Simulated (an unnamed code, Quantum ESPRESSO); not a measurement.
# GaAs (001), rock salt: a film clamped to its substrate

A thin film takes the in-plane lattice of its substrate and is free along the normal. How do the free axis and the stress follow the misfit? The strained cell has c along the film normal; unstrained it is a = 3.7501 Å, b = 3.7501 Å, c = 5.3034 Å, α = 90.00°, β = 90.00°, γ = 90.00°, with 4 atoms. The symmetry of the cell is held, so distortions that would lower it, which this phase may prefer, aren't tested.

Calculated with the unnamed code, PBEsol, PAW files of the set soft_1, cutoff 600 eV, Fermi–Dirac smearing 0.05 eV, k-mesh 12×12×8, no spin polarisation, no spin-orbit coupling.

Relaxed positions at 0 %:

```csv
atom,x,y,z
As,0.0000,0.0000,0.5000
As,0.5000,0.5000,0.0000
Ga,0.0000,0.0000,0.0000
Ga,0.5000,0.5000,0.5000
```

| ε∥ (%) | a (Å) | c (Å) | ε⊥ (%) | σ (GPa, tension positive) |
| --- | --- | --- | --- | --- |
| −3 | 3.6376 | 5.4217 | 2.230 | −5.94 |
| −2 | 3.6751 | 5.3892 | 1.617 | −3.55 |
| −1 | 3.7126 | 5.3428 | 0.743 | −1.81 |
| 0 | 3.7501 | 5.3042 | 0.014 | −0.10 |
| 1 | 3.7876 | 5.2753 | −0.530 | 1.57 |
| 3 | 3.8626 | 5.2372 | −1.248 | 4.67 |

**Question.** A film of this kind shows the reflection with d = c/4 at 2θ = 71.777° (Cu Kα1, λ = 1.5406 Å). What are its in-plane strain and stress?

Least squares with y = y0 + y1 ε + y2 ε² (ε in %) gives ε⊥ = 0.070 + (−0.6000) ε + (0.0502) ε² and σ = −0.03 + (1.740) ε + (−0.062) ε² GPa. The linear terms put the ratio of free to applied strain at −0.600 and the biaxial modulus at 174 GPa. The rows at ±1 % alone give −0.636 and 169 GPa, so higher orders enter the wide fit.

Bragg's law gives c = 4λ/(2 sin θ) = 5.2561 Å, so ε⊥ = −0.891 %. Solving the quadratic for the root near zero gives ε∥ = 1.91 % and σ = 3.06 GPa. The run was made at +2 % and its stress is 3.24 GPa.

For a cubic crystal strained in (001), ε⊥/ε∥ = −R with R = 2C12/C11, the modulus is C11 + C12 − 2C12²/C11 = C11(1 + R/2 − R²/2), so C11 = 155 GPa and C12 = 47 GPa.

The negative ε² term means that the crystal stiffens in compression and softens in tension.

The same fit over all rows at other levels or in other programs gives the strain ratio = −0.590 with PBEsol (Quantum ESPRESSO, GBRV) and −0.597 with PBEsol (Quantum ESPRESSO, PseudoDojo).

Wall times in the study that this comes from, which may hold more runs than are used here (cell relaxation, PBEsol, GaAs), on shared hosts:

| program | atoms | k-mesh | cutoff | hardware | runs | wall time |
| --- | --- | --- | --- | --- | --- | --- |
| unnamed code | 2 | 14×14×14 | 600 eV | 4 threads of Arm Neoverse V2 | 1 | 4 s |
| unnamed code | 4 | 12×12×8 | 600 eV | 4 threads of Arm Neoverse V2 | 7 | 17 to 25 s each |

[Logs are printed without paths, hosts, clocks, repeated set-up lines and the standing remarks that a program may print on its own settings, such as how far it seeks lower states.]

[This study's Quantum ESPRESSO runs used version 7.5.]
